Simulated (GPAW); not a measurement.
# bithiophene-5,5'-dithiol between two Al chains: a series of junctions, part 2 of 3

Aim: how the conductance and the thermopower change along a series of junctions, bithiophene-5,5'-dithiol between two Al chains.

GPAW 26.7.0; GPAW LCAO, PAW setups; Landauer transmission from Green's functions with principal layers (ASE), zero bias.

So far, conductance (G₀): step 2 (junction, box 11.6 × 9 Å, bond direction share 0) 0.0687; step 3 (bond direction share 0.25) 0.0656. Also open channels of the lead at the Fermi level (one spin): step 2 2.

### Step 4. Member of the series, box 14.6 × 9 Å: share of the anchor's own bond direction = 0.5

The cell differs from the one that the last finished run ended in (a 12.876 → 14.560 Å, c 40.381 → 39.491 Å).

run.py

```python
import json
import numpy as np
from ase import Atoms
from ase.transport.calculators import TransportCalculator
from gpaw import GPAW, FermiDirac
from gpaw.lcao.tools import get_lcao_hamiltonian
from scipy.linalg import eigh

# The junction with lead layers at both ends, along the third cell vector
device = Atoms(
    ['Al', 'Al', 'Al', 'Al', 'Al', 'Al', 'S', 'C', 'H', 'C', 'S', 'C', 'C', 'H', 'H', 'C', 'C', 'S', 'C', 'H', 'C', 'S', 'Al', 'Al', 'Al', 'Al', 'Al', 'Al'],
    positions=[
        [7.27985, 4.50000, 1.20000],
        [7.27985, 4.50000, 3.60000],
        [7.27985, 4.50000, 6.00000],
        [7.27985, 4.50000, 8.40000],
        [7.27985, 4.50000, 10.80000],
        [7.27985, 4.50000, 13.20000],
        [8.58669, 4.50001, 14.96980],
        [8.27923, 4.50001, 16.69606],
        [6.10477, 4.50003, 16.77085],
        [7.04670, 4.50002, 17.30533],
        [9.54671, 4.50001, 17.83421],
        [7.15449, 4.50002, 18.72939],
        [8.46657, 4.50001, 19.17477],
        [6.29372, 4.50003, 19.38738],
        [11.12355, 4.50003, 20.32951],
        [8.95004, 4.50002, 20.54266],
        [10.26261, 4.50002, 20.98749],
        [7.86982, 4.50001, 21.88430],
        [10.37065, 4.50002, 22.41102],
        [11.30970, 4.50002, 22.95141],
        [9.13861, 4.50001, 23.01901],
        [8.84569, 4.50001, 24.74565],
        [7.27985, 4.50000, 26.29102],
        [7.27985, 4.50000, 28.69102],
        [7.27985, 4.50000, 31.09102],
        [7.27985, 4.50000, 33.49102],
        [7.27985, 4.50000, 35.89102],
        [7.27985, 4.50000, 38.29102]],
    cell=[[14.5597, 0.0, 0.0], [0.0, 9.0, 0.0], [0.0, 0.0, 39.49102]],
    pbc=True)

# One principal layer of the lead: the first 4 atoms of the device
lead = Atoms(
    ['Al', 'Al', 'Al', 'Al'],
    positions=[
        [7.27985, 4.50000, 1.20000],
        [7.27985, 4.50000, 3.60000],
        [7.27985, 4.50000, 6.00000],
        [7.27985, 4.50000, 8.40000]],
    cell=[[14.5597, 0.0, 0.0], [0.0, 9.0, 0.0], [0.0, 0.0, 9.6]],
    pbc=True)

settings = dict(mode='lcao', basis='dzp', xc='PBE', h=0.2,
                occupations=FermiDirac(0.1), maxiter=250,
                mixer=dict(beta=0.1, nmaxold=8, weight=100.0),
                convergence=dict(density=0.0001))
energies = np.arange(-3, 3 + 1e-9, 0.075)
eta = 0.0001
n1, n2 = 1, 1
# k and -k transmit alike, so half of the mesh across the current serves
mesh = [(i, j) for i in range(n1) for j in range(n2) if (i, j) <= (-i % n1, -j % n2)]
weights = np.array([1 if (i, j) == (-i % n1, -j % n2) else 2 for i, j in mesh]) / (n1 * n2)

# [... helper functions left out ...]
fermi_lead = ground_state(lead, (1, 1, 12), 'lead.txt')
fermi_device = ground_state(device, (1, 1, 2), 'device.txt')
# [... loop over the mesh left out, but for ...]
        # Shift the lead onto the potential of the device's first layer
        shift = ((H[:, 0, 0] - H0[:, 0, 0]) / S0[0, 0]).real.mean()
# [...]
kT = 8.617333e-5 * 300
bias = [0.1, 0.2, 0.5, 1.0, 1.5, 2.0]
# [... integrals and printing left out ...]
```

Started as:

```
OMP_NUM_THREADS=1 OPENBLAS_NUM_THREADS=1 python run.py
```

Log:

```text
basis functions: device 332, principal layer 52
Fermi level: lead -3.5285 eV, device -3.2640 eV; lead shifted by -0.0033 eV
largest coupling past the next layer 1.16e-15 eV, largest misfit of the first layer 0.040 eV
  E-E_F (eV)   T (one spin)  channels
    -3.000    6.6364e-03    1.0000
    -2.925    3.5526e-03    1.0000
    -2.850    1.9680e-03    1.0000
[...]
2.925    3.7757e-01    3.0000
     3.000    5.0321e-01    3.0000
conductance at 300 K: 0.049911 G0 a cell; thermopower 0.7882 uV/K
current from the zero-bias T(E) at 0.1 V: 0.38481 uA
current from the zero-bias T(E) at 0.2 V: 0.75874 uA
current from the zero-bias T(E) at 0.5 V: 1.7373 uA
current from the zero-bias T(E) at 1.0 V: 2.6842 uA
current from the zero-bias T(E) at 1.5 V: 3.5007 uA
current from the zero-bias T(E) at 2.0 V: 4.5814 uA
```

Wall time 2.5 min (1 thread of Intel Xeon Platinum 8375C at 2.90GHz (Ice Lake), shared host); peak memory 1.8 GiB.

The conductance, 0.0499 G₀, lies 24 % below that of the member before.

### Step 5. Member of the series, box 15.6 × 9 Å: share of the anchor's own bond direction = 0.75

The cell differs from the one that the last finished run ended in (a 14.560 → 15.633 Å, c 39.491 → 38.041 Å).

run.py

```python
import json
import numpy as np
from ase import Atoms
from ase.transport.calculators import TransportCalculator
from gpaw import GPAW, FermiDirac
from gpaw.lcao.tools import get_lcao_hamiltonian
from scipy.linalg import eigh

# The junction with lead layers at both ends, along the third cell vector
device = Atoms(
    ['Al', 'Al', 'Al', 'Al', 'Al', 'Al', 'S', 'C', 'H', 'C', 'S', 'C', 'C', 'H', 'H', 'C', 'C', 'S', 'C', 'H', 'C', 'S', 'Al', 'Al', 'Al', 'Al', 'Al', 'Al'],
    positions=[
        [7.81639, 4.50000, 1.20000],
        [7.81639, 4.50000, 3.60000],
        [7.81639, 4.50000, 6.00000],
        [7.81639, 4.50000, 8.40000],
        [7.81639, 4.50000, 10.80000],
        [7.81639, 4.50000, 13.20000],
        [9.63707, 4.50001, 14.43496],
        [9.33452, 4.50001, 16.16209],
        [7.16029, 4.50003, 16.24307],
        [8.10373, 4.50002, 16.77486],
        [10.60524, 4.50001, 17.29664],
        [8.21557, 4.50002, 18.19862],
        [9.52891, 4.50002, 18.64026],
        [7.35668, 4.50003, 18.85905],
        [12.18917, 4.50003, 19.78744],
        [10.01628, 4.50002, 20.00677],
        [11.33011, 4.50002, 20.44786],
        [8.93988, 4.50001, 21.35148],
        [11.44220, 4.50002, 21.87108],
        [12.38279, 4.50003, 22.40880],
        [10.21190, 4.50002, 22.48257],
        [9.92388, 4.50001, 24.21004],
        [7.81639, 4.50000, 24.84130],
        [7.81639, 4.50000, 27.24130],
        [7.81639, 4.50000, 29.64130],
        [7.81639, 4.50000, 32.04130],
        [7.81639, 4.50000, 34.44130],
        [7.81639, 4.50000, 36.84130]],
    cell=[[15.63279, 0.0, 0.0], [0.0, 9.0, 0.0], [0.0, 0.0, 38.0413]],
    pbc=True)

# One principal layer of the lead: the first 4 atoms of the device
lead = Atoms(
    ['Al', 'Al', 'Al', 'Al'],
    positions=[
        [7.81639, 4.50000, 1.20000],
        [7.81639, 4.50000, 3.60000],
        [7.81639, 4.50000, 6.00000],
        [7.81639, 4.50000, 8.40000]],
    cell=[[15.63279, 0.0, 0.0], [0.0, 9.0, 0.0], [0.0, 0.0, 9.6]],
    pbc=True)

settings = dict(mode='lcao', basis='dzp', xc='PBE', h=0.2,
                occupations=FermiDirac(0.1), maxiter=250,
                mixer=dict(beta=0.1, nmaxold=8, weight=100.0),
                convergence=dict(density=0.0001))
energies = np.arange(-3, 3 + 1e-9, 0.075)
eta = 0.0001
n1, n2 = 1, 1
# k and -k transmit alike, so half of the mesh across the current serves
mesh = [(i, j) for i in range(n1) for j in range(n2) if (i, j) <= (-i % n1, -j % n2)]
weights = np.array([1 if (i, j) == (-i % n1, -j % n2) else 2 for i, j in mesh]) / (n1 * n2)

# [... helper functions left out ...]
fermi_lead = ground_state(lead, (1, 1, 12), 'lead.txt')
fermi_device = ground_state(device, (1, 1, 2), 'device.txt')
# [... loop over the mesh left out, but for ...]
        # Shift the lead onto the potential of the device's first layer
        shift = ((H[:, 0, 0] - H0[:, 0, 0]) / S0[0, 0]).real.mean()
# [...]
kT = 8.617333e-5 * 300
bias = [0.1, 0.2, 0.5, 1.0, 1.5, 2.0]
# [... integrals and printing left out ...]
```

Log:

```text
basis functions: device 332, principal layer 52
Fermi level: lead -3.5730 eV, device -3.3840 eV; lead shifted by 0.0065 eV
largest coupling past the next layer 1.49e-15 eV, largest misfit of the first layer 0.047 eV
  E-E_F (eV)   T (one spin)  channels
    -3.000    3.0954e-03    1.0000
    -2.925    2.4673e-03    1.0000
    -2.850    1.9422e-03    1.0000
[...]
2.925    9.8823e-02    3.0000
     3.000    1.0240e-01    3.0000
conductance at 300 K: 0.055888 G0 a cell; thermopower 11.66 uV/K
current from the zero-bias T(E) at 0.1 V: 0.4316 uA
current from the zero-bias T(E) at 0.2 V: 0.85446 uA
current from the zero-bias T(E) at 0.5 V: 1.9595 uA
current from the zero-bias T(E) at 1.0 V: 2.7942 uA
current from the zero-bias T(E) at 1.5 V: 3.248 uA
current from the zero-bias T(E) at 2.0 V: 3.7352 uA
```

Wall time 2.7 min (1 thread); peak memory 1.9 GiB.

One spin. Table of transmission, zone mean by energy, zero at the Fermi level:

energy (eV), transmission, zone mean and a bar:
```
  -3.0000      0.003 
  -2.7750      0.002 
  -2.4750      0.001 
  -2.2500      0.000 
  -2.0250      0.000 
  -1.7250      0.000 
  -1.5000      0.000 
  -1.2750      0.000 
  -0.9750      0.000 
  -0.7500      0.000 
  -0.5250      0.000 
  -0.2250      0.053 ##
   0.0000      0.057 ##
   0.2250      0.034 #
   0.5250      0.024 #
   0.7500      0.023 #
   0.9750      0.027 #
   1.2750      0.038 #
   1.5000      0.060 ##
   1.7250      0.121 ####
   2.0250      0.580 #####################
   2.1750      0.848 ##############################
   2.2500      0.631 ######################
   2.4750      0.208 #######
   2.7750      0.105 ####
   3.0000      0.102 ####
```

The conductance, 0.0559 G₀, lies 12 % above that of the member before.

### Step 6. Member of the series, box 15.9 × 9 Å: share of the anchor's own bond direction = 1

The cell differs from the one that the last finished run ended in (a 15.633 → 15.871 Å, c 38.041 → 36.793 Å).

run.py

```python
import json
import numpy as np
from ase import Atoms
from ase.transport.calculators import TransportCalculator
from gpaw import GPAW, FermiDirac
from gpaw.lcao.tools import get_lcao_hamiltonian
from scipy.linalg import eigh

# The junction with lead layers at both ends, along the third cell vector
device = Atoms(
    ['Al', 'Al', 'Al', 'Al', 'Al', 'Al', 'S', 'C', 'H', 'C', 'S', 'C', 'C', 'H', 'H', 'C', 'C', 'S', 'C', 'H', 'C', 'S', 'Al', 'Al', 'Al', 'Al', 'Al', 'Al'],
    positions=[
        [7.93572, 4.50000, 1.20000],
        [7.93572, 4.50000, 3.60000],
        [7.93572, 4.50000, 6.00000],
        [7.93572, 4.50000, 8.40000],
        [7.93572, 4.50000, 10.80000],
        [7.93572, 4.50000, 13.20000],
        [10.01037, 4.50001, 13.93200],
        [9.67879, 4.50001, 15.65379],
        [7.50350, 4.50003, 15.69815],
        [8.43785, 4.50002, 16.24575],
        [10.93021, 4.50001, 16.80957],
        [8.52570, 4.50002, 17.67119],
        [9.83142, 4.50002, 18.13488],
        [7.65581, 4.50003, 18.31707],
        [12.47199, 4.50003, 19.32668],
        [10.29571, 4.50002, 19.50940],
        [11.60193, 4.50003, 19.97255],
        [9.19682, 4.50001, 20.83579],
        [11.69004, 4.50002, 21.39745],
        [12.62144, 4.50003, 21.95093],
        [10.44961, 4.50002, 21.98815],
        [10.13255, 4.50001, 23.71052],
        [7.93572, 4.50000, 23.59257],
        [7.93572, 4.50000, 25.99257],
        [7.93572, 4.50000, 28.39257],
        [7.93572, 4.50000, 30.79257],
        [7.93572, 4.50000, 33.19257],
        [7.93572, 4.50000, 35.59257]],
    cell=[[15.87144, 0.0, 0.0], [0.0, 9.0, 0.0], [0.0, 0.0, 36.79257]],
    pbc=True)

# One principal layer of the lead: the first 4 atoms of the device
lead = Atoms(
    ['Al', 'Al', 'Al', 'Al'],
    positions=[
        [7.93572, 4.50000, 1.20000],
        [7.93572, 4.50000, 3.60000],
        [7.93572, 4.50000, 6.00000],
        [7.93572, 4.50000, 8.40000]],
    cell=[[15.87144, 0.0, 0.0], [0.0, 9.0, 0.0], [0.0, 0.0, 9.6]],
    pbc=True)

settings = dict(mode='lcao', basis='dzp', xc='PBE', h=0.2,
                occupations=FermiDirac(0.1), maxiter=250,
                mixer=dict(beta=0.1, nmaxold=8, weight=100.0),
                convergence=dict(density=0.0001))
energies = np.arange(-3, 3 + 1e-9, 0.075)
eta = 0.0001
n1, n2 = 1, 1
# k and -k transmit alike, so half of the mesh across the current serves
mesh = [(i, j) for i in range(n1) for j in range(n2) if (i, j) <= (-i % n1, -j % n2)]
weights = np.array([1 if (i, j) == (-i % n1, -j % n2) else 2 for i, j in mesh]) / (n1 * n2)

# [... helper functions left out ...]
fermi_lead = ground_state(lead, (1, 1, 12), 'lead.txt')
fermi_device = ground_state(device, (1, 1, 2), 'device.txt')
# [... loop over the mesh left out, but for ...]
        # Shift the lead onto the potential of the device's first layer
        shift = ((H[:, 0, 0] - H0[:, 0, 0]) / S0[0, 0]).real.mean()
# [...]
kT = 8.617333e-5 * 300
bias = [0.1, 0.2, 0.5, 1.0, 1.5, 2.0]
# [... integrals and printing left out ...]
```

Log:

```text
basis functions: device 332, principal layer 52
Fermi level: lead -3.5821 eV, device -3.3848 eV; lead shifted by 0.0146 eV
largest coupling past the next layer 1.49e-15 eV, largest misfit of the first layer 0.050 eV
  E-E_F (eV)   T (one spin)  channels
    -3.000    1.8199e-03    1.0000
    -2.925    1.5834e-03    1.0000
    -2.850    1.3696e-03    1.0000
[...]
2.925    7.1218e-02    3.0000
     3.000    6.9637e-02    3.0000
conductance at 300 K: 0.073086 G0 a cell; thermopower 15.91 uV/K
current from the zero-bias T(E) at 0.1 V: 0.56441 uA
current from the zero-bias T(E) at 0.2 V: 1.118 uA
current from the zero-bias T(E) at 0.5 V: 2.5509 uA
current from the zero-bias T(E) at 1.0 V: 3.468 uA
current from the zero-bias T(E) at 1.5 V: 3.898 uA
current from the zero-bias T(E) at 2.0 V: 4.3429 uA
```

Wall time 2.5 min (1 thread); peak memory 1.8 GiB.

The conductance, 0.0731 G₀, lies 31 % above that of the member before.

### Step 7. The series together

Times are for 1 thread of Intel Xeon Platinum 8375C at 2.90GHz (Ice Lake), shared host. The series side by side:

```csv
no.,bond direction share,conductance (G₀),time,memory (GiB)
1,0,0.06869,2.5 min,1.6
2,0.25,0.06558,2.5 min,1.7
3,0.5,0.04991,2.5 min,1.8
4,0.75,0.05589,2.7 min,1.9
5,1,0.07309,2.5 min,1.8
```

The runs together. Transmission, zone mean against energy, zero at the Fermi level:

```csv
energy (eV),0,0.25,0.5,0.75,1
-3.00,1.3e-5,0.00756,0.00664,0.00310,0.00182
-2.77,8.1e-5,0.0151,0.00114,0.00152,0.00118
-2.62,0.132,0.00186,4.2e-4,9.1e-4,8.5e-4
-2.55,0.00703,1.0e-4,2.6e-4,7.0e-4,7.0e-4
-2.25,7.3e-4,7.1e-5,4.4e-5,2.4e-4,2.7e-4
-2.02,4.0e-4,9.1e-5,1.1e-5,9.7e-5,7.2e-5
-1.80,2.5e-4,7.8e-5,2.2e-6,3.4e-5,2.7e-7
-1.57,1.4e-4,5.1e-5,2.8e-7,8.9e-6,2.7e-5
-1.35,2.5e-5,1.0e-5,6.3e-9,6.8e-7,2.0e-5
-1.05,0,0,0,0,0
-0.82,0,0,0,0,0
-0.60,0,0,0,0,1.3e-12
-0.38,0.0267,0.0267,0.0152,0.0103,0.00777
-0.15,0.0633,0.0583,0.0446,0.0627,0.0897
0.00,0.0701,0.0672,0.0509,0.0566,0.0742
0.15,0.0584,0.0547,0.0444,0.0404,0.0471
0.23,0.497,0.0564,0.0401,0.0343,0.0376
0.38,0.0449,0.0406,0.0343,0.0267,0.0270
0.60,0.0340,0.0362,0.0399,0.0231,0.0219
0.82,0.0424,0.0472,0.0535,0.0242,0.0223
1.05,0.0703,0.0834,0.0686,0.0286,0.0254
1.35,0.210,0.273,0.166,0.0432,0.0341
1.57,0.707,0.891,0.517,0.0731,0.0484
1.73,0.986,0.866,0.980,0.121,0.0667
1.80,0.811,0.653,0.914,0.166,0.0813
2.02,0.370,0.315,0.371,0.580,0.184
2.25,0.250,0.234,0.215,0.631,0.513
2.55,0.259,0.266,0.189,0.161,0.177
2.77,0.388,0.428,0.250,0.105,0.0856
3.00,0.768,0.878,0.503,0.102,0.0696
```

The runs together. The open channels, zone mean, 0 = 0.25 = 0.5 = 0.75 = 1 by energy, zero at the Fermi level:

```csv
energy (eV),"open channels, zone mean, 0 = 0.25 = 0.5 = 0.75 = 1"
-3.0000,1
-2.7750,1
-2.4750,1
-2.2500,1
-2.0250,1
-1.7250,1
-1.5000,1
-1.2750,0
-0.9750,0
-0.7500,0
-0.5250,0
-0.2250,2
0.0000,2
0.2250,2
0.5250,2
0.7500,2
0.9750,3
1.2750,3
1.5000,3
1.7250,3
2.0250,3
2.2500,3
2.4750,3
2.7750,3
3.0000,3
```

[end of part 2 of 3]

[Logs are printed without paths, hosts, clocks, repeated set-up lines and the standing remarks that a program may print on its own settings, such as how far it seeks lower states.]

[Hosts, paths, dates, database ids (printed as entryN), source tags and the programs' standing remarks are cut or masked in the printed files.]
